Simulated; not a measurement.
# Co(0001) / 3 layers hBN / Co(0001): current against voltage, part 2 of 3

How does Co(0001) / 3 layers hBN / Co(0001) conduct as the bias rises, and where does the voltage fall?

unnamed code; plane-wave DFT, PBE+D3(BJ), PAW files, collinear spin; relaxation of a short slab with its lowest layers held (the session's first sound run).

So far. Step 2 (Relaxation of a short slab): The largest force component on a free atom ends at 0.016 eV/Å, under the tolerance of 0.03, after 7 steps.

## 3. Current against voltage

Bulk layers are now laid under and over the relaxed middle, so that the leads repeat exactly. The density is solved on a 9×9 mesh with one point along the slab's normal, since vacuum closes the cell; the transmission takes a finer 24×24 mesh, because tunnelling weighs small parts of the zone. The current is taken at 300 K, and the energy step of 0.036 eV resolves that Fermi function; the density is filled with the wider smearing of 0.1 eV, which the coarser mesh needs. The outer part of each lead acts as a reservoir.

This step: plane-wave DFT, PBE, PAW files, collinear spin; density and current solved under bias between two reservoirs (Landauer), middle relaxed in a short slab, bulk layers laid on.

System of this step: Co(0001) / 3 layers hBN / Co(0001). The cell holds 31 atoms: 25 Co, 3 N and 3 B. Cell: a = 2.505 Å, b = 2.505 Å, c = 71.258 Å, α = 90.0°, β = 90.0°, γ = 120.0°. It derives from BN and Co. Regions: left lead, 13 atoms (13 Co); barrier, 6 atoms (3 N and 3 B); right lead, 12 atoms (12 Co). Vacuum lies along c.

File input.yaml:

```yaml
crystal:
  lattice:
    - [2.5054, 0.0, 0.0]
    - [-1.2527, 2.1697400466, 0.0]
    - [0.0, 0.0, 71.2582333036]
  atoms:
    - { symbol: Co, position: [0.0, 0.0, 0.0982342626], spin: 2.0 }
    - { symbol: Co, position: [0.3333333333, 0.6666666667, 0.126927789], spin: 2.0 }
    - { symbol: Co, position: [0.0, 0.0, 0.1556213154], spin: 2.0 }
    - { symbol: Co, position: [0.3333333333, 0.6666666667, 0.1843148418], spin: 2.0 }
    - { symbol: Co, position: [0.0, 0.0, 0.2130083682], spin: 2.0 }
    - { symbol: Co, position: [0.3333333333, 0.6666666667, 0.2417018947], spin: 2.0 }
    - { symbol: Co, position: [0.0, 0.0, 0.2703954211], spin: 2.0 }
    - { symbol: Co, position: [0.3333333333, 0.6666666667, 0.2990889475], spin: 2.0 }
    - { symbol: Co, position: [0.0, 0.0, 0.3277824739], spin: 2.0 }
    - { symbol: Co, position: [0.3333333333, 0.6666666667, 0.3564760003], spin: 2.0 }
    - { symbol: Co, position: [0.0, 0.0, 0.3851695268], spin: 2.0 }
    - { symbol: Co, position: [0.3333333333, 0.6666666667, 0.4132530876], spin: 2.0 }
    - { symbol: Co, position: [0.0, 0.0, 0.4402815801], spin: 2.0 }
    - { symbol: "N", position: [0.0, 0.0, 0.4699065587] }
    - { symbol: B, position: [0.3333333333, 0.6666666667, 0.4681831992] }
    - { symbol: "N", position: [0.3333333333, 0.6666666667, 0.5140620108] }
    - { symbol: B, position: [0.0, 0.0, 0.5140685701] }
    - { symbol: "N", position: [0.0, 0.0, 0.5582074202] }
    - { symbol: B, position: [0.3333333333, 0.6666666667, 0.5599302966] }
    - { symbol: Co, position: [0.0, 0.0, 0.5878451472], spin: 2.0 }
    - { symbol: Co, position: [0.3333333333, 0.6666666667, 0.6148304732], spin: 2.0 }
    - { symbol: Co, position: [0.0, 0.0, 0.6435239997], spin: 2.0 }
    - { symbol: Co, position: [0.3333333333, 0.6666666667, 0.6722175261], spin: 2.0 }
    - { symbol: Co, position: [0.0, 0.0, 0.7009110525], spin: 2.0 }
    - { symbol: Co, position: [0.3333333333, 0.6666666667, 0.7296045789], spin: 2.0 }
    - { symbol: Co, position: [0.0, 0.0, 0.7582981053], spin: 2.0 }
    - { symbol: Co, position: [0.3333333333, 0.6666666667, 0.7869916318], spin: 2.0 }
    - { symbol: Co, position: [0.0, 0.0, 0.8156851582], spin: 2.0 }
    - { symbol: Co, position: [0.3333333333, 0.6666666667, 0.8443786846], spin: 2.0 }
    - { symbol: Co, position: [0.0, 0.0, 0.873072211], spin: 2.0 }
    - { symbol: Co, position: [0.3333333333, 0.6666666667, 0.9017657374], spin: 2.0 }
magnetization:
  spin_polarized: true
kpoints:
  mp_grid: { grid: [9, 9, 1] }
hamiltonian:
  xc: pbe
scf:
  occupations: { method: fermi_dirac, width: 0.1 }
  max_iter: 80
output:
  current_voltage:
    leads: [[4, 6], [25, 27]]
    bias: [0.25, 0.5, 1.0]
    kmesh: [24, 24]
    de: 0.036
    electrode_ends: [12, 19]
  write_potential: true
  write_density: true
  volumetric_format: npy
  elf: true
```

Launch:

```
dft run input.yaml --threads 8 --pin off --max-ram 15360MiB --backend cpu --events-out ev --progress --plain --runs-dir out
```

Numbers of over 12 decimals in the logs are rounded to 6 here.

What it wrote:

```text
[...]
Crystal: 31 atoms, lattice volume = 387.365 Å³
Basis set: ecut = 420 eV, 7541 PW (Γ)
Bands: 300, of which v1, the nominal top of the filled ones, is band 225 counted from 1 (224 counted from 0)
Symmetry: 6 space group operations
[...]
k-points: 12 of 81 (time reversal used)
[...]
Starting moments: Σ|m| = 50 μB on 25 of 31 sites
[...]
SCF iter   1: F=—  HF=-129773.866650 eV  |F-HF|=—  |Δ(HF+E_count)|=         —  Δρ=6.94e-2 (↑5.14e-2 ↓6.94e-2)  dr2=6.76e1  dr2_m=1.15e0  M=43.920 μB ∫|m|=45.826 μB  β_m=0.30  ethr=3.10e-3  ⟨swp⟩=6.2  Hψ=27702  notcnv=0  defer=570
[...]
SCF iter  17: F=-129778.489093 eV  HF=-129778.489093 eV  |F-HF|=4.86e-8  |Δ(HF+E_count)|=   1.78e-8  Δρ=1.15e-6 (↑7.45e-7 ↓1.15e-6)  dr2=4.84e-8  dr2_m=4.35e-10  M=39.510 μB ∫|m|=43.994 μB  ethr=1.82e-12  ⟨swp⟩=11.4  Hψ=41239  notcnv=0
SCF 1 converged in 17 iterations: F = -129778.489093 eV  dr2 = 4.84e-8
[...]
bias +0 V, iteration  1: dr2 1.73e-1 eV, mean Fermi level 13.3411 eV
bias +0 V, iteration  2: dr2 6.68e-2 eV, mean Fermi level 13.3431 eV
bias +0 V, iteration  3: dr2 7.38e-3 eV, mean Fermi level 13.3398 eV
bias +0 V, iteration  4: dr2 4.22e-3 eV, mean Fermi level 13.3464 eV
bias +0 V, iteration  5: dr2 2.08e-3 eV, mean Fermi level 13.3436 eV
bias +0 V, iteration  6: dr2 3.27e-4 eV, mean Fermi level 13.3426 eV
bias +0 V, iteration  7: dr2 4.47e-5 eV, mean Fermi level 13.3425 eV
bias +0 V, iteration  8: dr2 9.07e-6 eV, mean Fermi level 13.3429 eV
bias +0 V, iteration  9: dr2 5.13e-6 eV, mean Fermi level 13.3430 eV
bias +0 V, iteration 10: dr2 4.81e-6 eV, mean Fermi level 13.3429 eV
bias +0 V, iteration 11: dr2 7.71e-7 eV, mean Fermi level 13.3430 eV
bias +0 V, iteration 12: dr2 1.75e-7 eV, mean Fermi level 13.3430 eV
bias +0 V, iteration 13: dr2 2.03e-8 eV, mean Fermi level 13.3430 eV
bias +0.25 V, iteration  1: dr2 3.62e2 eV, mean Fermi level 13.3367 eV
bias +0.25 V, iteration  2: dr2 1.27e2 eV, mean Fermi level 13.3405 eV
bias +0.25 V, iteration  3: dr2 8.00e-1 eV, mean Fermi level 13.3385 eV
bias +0.25 V, iteration  4: dr2 2.19e-2 eV, mean Fermi level 13.3377 eV
bias +0.25 V, iteration  5: dr2 3.11e-2 eV, mean Fermi level 13.3423 eV
bias +0.25 V, iteration  6: dr2 5.14e-3 eV, mean Fermi level 13.3388 eV
bias +0.25 V, iteration  7: dr2 9.15e-3 eV, mean Fermi level 13.3402 eV
bias +0.25 V, iteration  8: dr2 3.50e-4 eV, mean Fermi level 13.3389 eV
bias +0.25 V, iteration  9: dr2 2.26e-3 eV, mean Fermi level 13.3398 eV
bias +0.25 V, iteration 10: dr2 1.24e-3 eV, mean Fermi level 13.3393 eV
bias +0.25 V, iteration 11: dr2 6.95e-5 eV, mean Fermi level 13.3396 eV
bias +0.25 V, iteration 12: dr2 4.39e-5 eV, mean Fermi level 13.3394 eV
bias +0.25 V, iteration 13: dr2 3.64e-6 eV, mean Fermi level 13.3394 eV
bias +0.25 V, iteration 14: dr2 6.90e-6 eV, mean Fermi level 13.3394 eV
bias +0.25 V, iteration 15: dr2 8.61e-7 eV, mean Fermi level 13.3394 eV
bias +0.25 V, iteration 16: dr2 4.11e-7 eV, mean Fermi level 13.3394 eV
bias +0.25 V, iteration 17: dr2 1.85e-7 eV, mean Fermi level 13.3394 eV
bias +0.25 V, iteration 18: dr2 1.10e-8 eV, mean Fermi level 13.3394 eV
bias +0.5 V, iteration  1: dr2 5.44e-6 eV, mean Fermi level 13.3358 eV
bias +0.5 V, iteration  2: dr2 4.67e-7 eV, mean Fermi level 13.3357 eV
bias +0.5 V, iteration  3: dr2 1.25e-6 eV, mean Fermi level 13.3357 eV
bias +0.5 V, iteration  4: dr2 1.33e-6 eV, mean Fermi level 13.3357 eV
bias +0.5 V, iteration  5: dr2 1.76e-7 eV, mean Fermi level 13.3357 eV
bias +0.5 V, iteration  6: dr2 6.68e-8 eV, mean Fermi level 13.3357 eV
bias +1 V, iteration  1: dr2 3.56e-5 eV, mean Fermi level 13.3284 eV
bias +1 V, iteration  2: dr2 5.05e-5 eV, mean Fermi level 13.3285 eV
bias +1 V, iteration  3: dr2 2.57e-5 eV, mean Fermi level 13.3286 eV
bias +1 V, iteration  4: dr2 6.84e-5 eV, mean Fermi level 13.3286 eV
bias +1 V, iteration  5: dr2 7.99e-6 eV, mean Fermi level 13.3287 eV
bias +1 V, iteration  6: dr2 3.73e-6 eV, mean Fermi level 13.3287 eV
bias +1 V, iteration  7: dr2 3.66e-7 eV, mean Fermi level 13.3287 eV
bias +1 V, iteration  8: dr2 2.65e-8 eV, mean Fermi level 13.3287 eV
transmission: 600 of 5978 steps passed
transmission: 1202 of 5978 steps passed
[...]
transmission: 6222 of 6222 steps passed
[...]
SCF converged after 17 iterations
Magnetization: 39.5105 μB (244.2552 up, 204.7448 down)
Absolute magnetization: 44.0094 μB (∫|ρ↑−ρ↓|, with the PAW one-centre terms)
[...]
Per-site moments (μB) at R_I (Å): [(1.771798, 1.033141), (1.690388, 1.033141), (1.651646, 1.033141), (1.660289, 1.033141), (1.656213, 1.033141), (1.654369, 1.033141), (1.657716, 1.033141), (1.661831, 1.033141), (1.655783, 1.033141), (1.665106, 1.033141), (1.645226, 1.018556), (1.634592, 0.993588), (1.566212, 0.870797), (0.00703144, 0.598825), (-0.00932082, 0.598825), (0.000887714, 0.596679), (-8.198898218389181e-5, 0 [...]
Free energy (F): -129778.489093 eV
[...]
Internal energy: -129777.671601 eV  (E = F + TS)
E sigma→0 (E₀):  -129778.080347 eV
Entropy (-TS):   -0.817493 eV (-26.371 meV/atom)
Fermi energy:    13.338231 eV
[...]
--- Band table (eV; the first three rows and the last of 24) ---
  k-point 0 ↑: bands = [... 221 lower, 11.7942, 11.9009, 11.9009, 11.9431, 11.9491, 11.9491, 12.0445, 12.0445, ... 71 higher]
  k-point 1 ↑: bands = [... 221 lower, 11.5962, 11.6869, 11.7106, 11.7135, 11.7508, 11.8159, 11.8561, 11.8628, ... 71 higher]
  k-point 2 ↑: bands = [... 221 lower, 11.7298, 11.7357, 11.7574, 11.7895, 11.8150, 11.8940, 11.9120, 11.9337, ... 71 higher]
  k-point 11 ↓: bands = [... 221 lower, 14.2702, 14.2797, 14.2828, 14.2956, 14.2980, 14.2991, 14.3207, 14.3262, ... 71 higher]
--- Current–voltage curve ---
  leads      : [4, 6] from 7.00 to 27.45 and [25, 27] from 43.81 to 64.26 Å, reservoirs outside 20.01 and 51.25
  electrodes : end at 31.37 and 41.89 Å
  density    : 322 bands, filled at a thermal energy of 1.000e-1 eV; current at 300 K
  bias (V)   current (A)   every other point   every other energy   edges, levels   drop (V)   electrons moved   misfit (meV)   iterations
        +0      0.0000e0            0.0000e0             0.0000e0        0.0000e0     +0.000            0.00e0           21.4   13
     +0.25     7.7434e-9           7.5917e-9            7.7437e-9       1.0751e-9     +0.250           1.94e-3           21.4   18
      +0.5     1.4560e-8           1.4645e-8            1.4586e-8       2.0108e-9     +0.499           3.88e-3           21.6   6
        +1     2.5997e-8           2.6234e-8            2.6123e-8       5.0060e-9     +0.998           7.76e-3           21.8   8
  At 0 V the conductance is 3.1375e-8 S, 5.7717e11 S/m².
```

Elapsed: 25 min, on 8 threads of Arm Neoverse V1, shared host; peak memory 7 GiB; 2.8 h of CPU time.

The column dr2 measures how far the density is from self-consistency, as an energy; F and HF (Harris–Foulkes) agree once it is small.

This step gave:

```
free energy                               : -129778.4891 eV
energy at zero smearing                   : -129778.0803 eV
Fermi energy                              : 13.34 eV
magnetization                             : 39.51 μB
absolute magnetization                    : 44.01 μB
conductance at 0 V                        : 5.77e11 S/m²
conductance at 0 V per cell               : 4.05e-4 G₀
current at 0.25 V                         : 7.74e-9 A
voltage drop at 0.25 V                    : 0.2495 V
current at 0.5 V                          : 1.46e-8 A
voltage drop at 0.5 V                     : 0.4990 V
current at 1 V                            : 2.60e-8 A
voltage drop at 1 V                       : 0.9981 V
cell area                                 : 5.436 Å²
I/V at the lowest positive bias, per cell : 4.00e-4 G₀
```

Cell area 5.436 Å². The current through one cell by bias:

```
bias (V)  I (nA)  current ampere up (nA)  current_ampere down (nA)
   0.000       0                       0                         0
   0.250    7.74                    5.77                      1.97
   0.500    14.6                    11.3                      3.30
   1.000    26.0                    21.1                      4.93
```

Curves for up to five of the biases; the window between the two Fermi levels is ±V/2. Transmission per spin, zone mean, spin up against energy, zero at the mean Fermi level; read off at these points:

```
energy (eV)     0 V  0.25 V   0.5 V     1 V
     -0.792       -       -       -  3.3e-4
     -0.684       -       -       -  4.7e-4
     -0.576       -       -       -  3.9e-4
     -0.468       -       -  5.3e-4  4.7e-4
     -0.324       -  6.0e-4  5.8e-4  5.7e-4
     -0.216  6.2e-4  6.1e-4  5.6e-4  5.4e-4
     -0.108  6.1e-4  6.1e-4  5.9e-4  5.5e-4
      0.000  6.1e-4  6.0e-4  5.9e-4  5.4e-4
      0.108  6.0e-4  5.9e-4  5.8e-4  5.3e-4
      0.216  5.9e-4  5.8e-4  5.8e-4  5.5e-4
      0.324       -  5.8e-4  5.7e-4  5.4e-4
      0.468       -       -  5.6e-4  5.4e-4
      0.576       -       -       -  5.4e-4
      0.684       -       -       -  5.3e-4
      0.792       -       -       -  5.3e-4
```

Curves for up to five of the biases; the window between the two Fermi levels is ±V/2. The transmission per spin, zone mean, spin down by energy, zero at the mean Fermi level; read off at these points:

```
energy (eV)     0 V  0.25 V   0.5 V     1 V
     -0.792       -       -       -  4.9e-5
     -0.720       -       -       -  4.2e-5
     -0.648       -       -       -  6.1e-5
     -0.540       -       -  8.3e-5  6.5e-5
     -0.468       -       -  9.3e-5  7.2e-5
     -0.396       -  1.9e-4  1.4e-4  9.2e-5
     -0.324       -  2.3e-4  2.1e-4  1.3e-4
     -0.252  2.7e-4  1.5e-4  3.2e-4  8.7e-5
     -0.216  3.0e-4  2.1e-4  1.4e-4  1.1e-4
     -0.144  2.1e-4  1.4e-4  1.7e-4  1.2e-4
     -0.108  2.5e-4  1.7e-4  1.6e-4  1.3e-4
     -0.072  2.2e-4  2.3e-4  1.5e-4  2.0e-4
      0.000  1.5e-4  2.1e-4  1.8e-4  1.0e-4
      0.072  2.3e-4  1.8e-4  1.9e-4  1.4e-4
      0.144  2.8e-4  1.7e-4  1.7e-4  6.9e-5
      0.252  2.6e-4  1.8e-4  1.7e-4  1.0e-4
      0.324       -  2.2e-4  2.9e-4  1.6e-4
      0.396       -  3.1e-4  2.4e-4  1.8e-4
      0.468       -       -  1.6e-4  3.9e-4
      0.540       -       -  2.5e-4  2.7e-4
      0.648       -       -       -  3.8e-4
      0.720       -       -       -  8.3e-4
      0.792       -       -       -  5.6e-4
```

Open channels of the leads at 0 V, zone mean against energy, zero at the Fermi level:

```
energy (eV)  channels left up  channels_left down  channels right up  channels_right down
     -0.288             0.531                1.23              0.531                 1.23
     -0.252             0.531                1.26              0.531                 1.26
     -0.216             0.573                1.27              0.531                 1.27
     -0.180             0.594                1.27              0.594                 1.27
     -0.144             0.562                1.29              0.562                 1.29
     -0.108             0.583                1.28              0.583                 1.28
     -0.072             0.583                1.23              0.583                 1.23
     -0.036             0.583                1.30              0.583                 1.30
      0.000             0.583                1.26              0.583                 1.26
      0.036             0.583                1.32              0.583                 1.32
      0.072             0.573                1.27              0.573                 1.27
      0.108             0.573                1.31              0.573                 1.31
      0.144             0.562                1.31              0.562                 1.31
      0.180             0.542                1.24              0.542                 1.24
      0.216             0.562                1.24              0.562                 1.24
      0.252             0.604                1.24              0.604                 1.24
      0.288             0.604                1.20              0.604                 1.20
```

The Hartree potential energy less that at 0 V, planar mean by z:

```
z (Å)  0.25 V (eV)  0.5 V (eV)  1 V (eV)
  0.0      -0.0037     -0.0069   -0.0165
  2.5       0.0555       0.111     0.223
  5.0        0.111       0.223     0.446
  7.5        0.121       0.243     0.485
 10.0        0.121       0.243     0.486
 12.5        0.121       0.243     0.486
 15.0        0.121       0.243     0.486
 17.5        0.121       0.242     0.485
 20.0        0.121       0.243     0.485
 22.5        0.121       0.243     0.486
 25.0        0.121       0.243     0.486
 27.5        0.121       0.243     0.486
 30.0        0.121       0.242     0.484
 32.5        0.114       0.229     0.458
 35.0       0.0531       0.107     0.216
 37.5      -0.0191     -0.0377   -0.0727
 40.0       -0.115      -0.230    -0.458
 42.5       -0.129      -0.258    -0.516
 45.0       -0.129      -0.257    -0.514
 47.5       -0.129      -0.257    -0.514
 50.0       -0.128      -0.257    -0.514
 52.5       -0.128      -0.256    -0.512
 55.0       -0.128      -0.256    -0.513
 57.5       -0.129      -0.257    -0.514
 60.0       -0.129      -0.257    -0.514
 62.5       -0.129      -0.258    -0.514
 65.0       -0.129      -0.259    -0.518
 67.5      -0.0914      -0.183    -0.373
 70.0      -0.0333     -0.0663    -0.137
```

Spin density in the ca plane at fractional y = 1.000, with atoms of Co and N and B within 0.2 Å of it.

Ten even steps from '0' (0.0 e/Å³) to '9' (4.8 e/Å³), each cell a mean:
```
00000551000000015400000000000000000000000000
00000110000000001000000000000000000000000000
00000000000000000000000000000000000000000000
00000000000000000000000000000000000000000000
00000000000000000000000000000000000000000000
00000000000000000000000000000000000000000000
00000330000000003200000000000000000000000000
00001891000000019710000000000000000000000000
```
Columns run along c (16.0 Å, from fractional 0.36 to 0.58 of the cell), rows up along a (2.5 Å). Atoms in or near the plane, at fractional coordinates: Co at (0.39, 0.00), Co at (0.44, 0.00), N at (0.47, 0.00), B at (0.51, 0.00), N at (0.56, 0.00).

Electrostatic potential energy in the ca plane at fractional y = 1.000, with atoms of Co and N and B within 0.2 Å of it. With pseudopotentials it is smooth inside the atoms' cores, unlike the true potential.

Ten even steps from '0' (-51 eV) to '9' (16 eV), each cell a mean:
```
99999972004899999620158720389999611589999411
99889985336998899843479865799999855799999755
98768998778987689987799988899999988999999988
98657999999986579999999888899999988999999987
98667999889986679998899988899999988999999988
99888986457998889864589976899999877899999877
99999973115899999721258842499999732689999523
99999961003899999510048710289998500489998300
```
Columns run along c (16.0 Å, from fractional 0.34 to 0.57 of the cell; values clipped at the 3rd and 97th percentile), rows up along a (2.5 Å). Atoms in or near the plane, at fractional coordinates: Co at (0.39, 0.00), Co at (0.44, 0.00), N at (0.47, 0.00), B at (0.51, 0.00), N at (0.56, 0.00).

ELF in the ca plane at fractional y = 1.000, with atoms of Co and N and B within 0.2 Å of it. It is the smooth field of the valence electrons, not physical close to the nuclei.

Values, 5 rows by 16 columns, each cell a mean:
```
0.62 0.69 0.11 0.34 0.35 0.11 0.69 0.62 0.30 0.60 0.27 0.27 0.31 0.59 0.26 0.27
0.60 0.50 0.09 0.63 0.63 0.09 0.50 0.61 0.20 0.22 0.22 0.18 0.22 0.21 0.21 0.18
0.37 0.27 0.08 0.61 0.61 0.09 0.27 0.37 0.24 0.25 0.21 0.19 0.25 0.24 0.21 0.20
0.70 0.63 0.09 0.58 0.59 0.09 0.63 0.70 0.21 0.31 0.23 0.20 0.23 0.30 0.23 0.19
0.49 0.66 0.12 0.20 0.20 0.12 0.67 0.48 0.36 0.74 0.28 0.32 0.37 0.73 0.27 0.32
```
Columns run along c (16.0 Å, from fractional 0.46 to 0.69 of the cell), rows up along a (2.5 Å). Atoms in or near the plane, at fractional coordinates: N at (0.47, 0.00), B at (0.51, 0.00), N at (0.56, 0.00), Co at (0.59, 0.00), Co at (0.64, 0.00).

The biased cycles converged, and the potential of a lead differs from one period to the next by at most 22 meV, within some hundredths of an eV as wanted.

By hand: at 1 V the transmission averages 3.3e-4 per spin between −V/2 and V/2, so I ≈ G0 T V = 7.748×10⁻⁵ S × 3.3e-4 × 1 V = 2.6e-8 A, against 2.6e-8 A from the program's sum.

## 4. Differences of the sweep

This step: plane-wave DFT, PBE, PAW files, collinear spin; density and current solved under bias between two reservoirs (Landauer), differences of the sweep.

dI/dV by differences against bias:

```
bias (V)  dI/dV by differences (G0 a cell)
   0.125                            4.0e-4
   0.375                            3.5e-4
   0.750                            3.0e-4
```

(Continued in part 3 of 3.)

[Logs are printed without paths, hosts, clocks, repeated set-up lines and the standing remarks that a program may print on its own settings, such as how far it seeks lower states.]

[Hosts, paths, dates, database ids (printed as entryN), source tags and the programs' standing remarks are cut or masked in the printed files.]
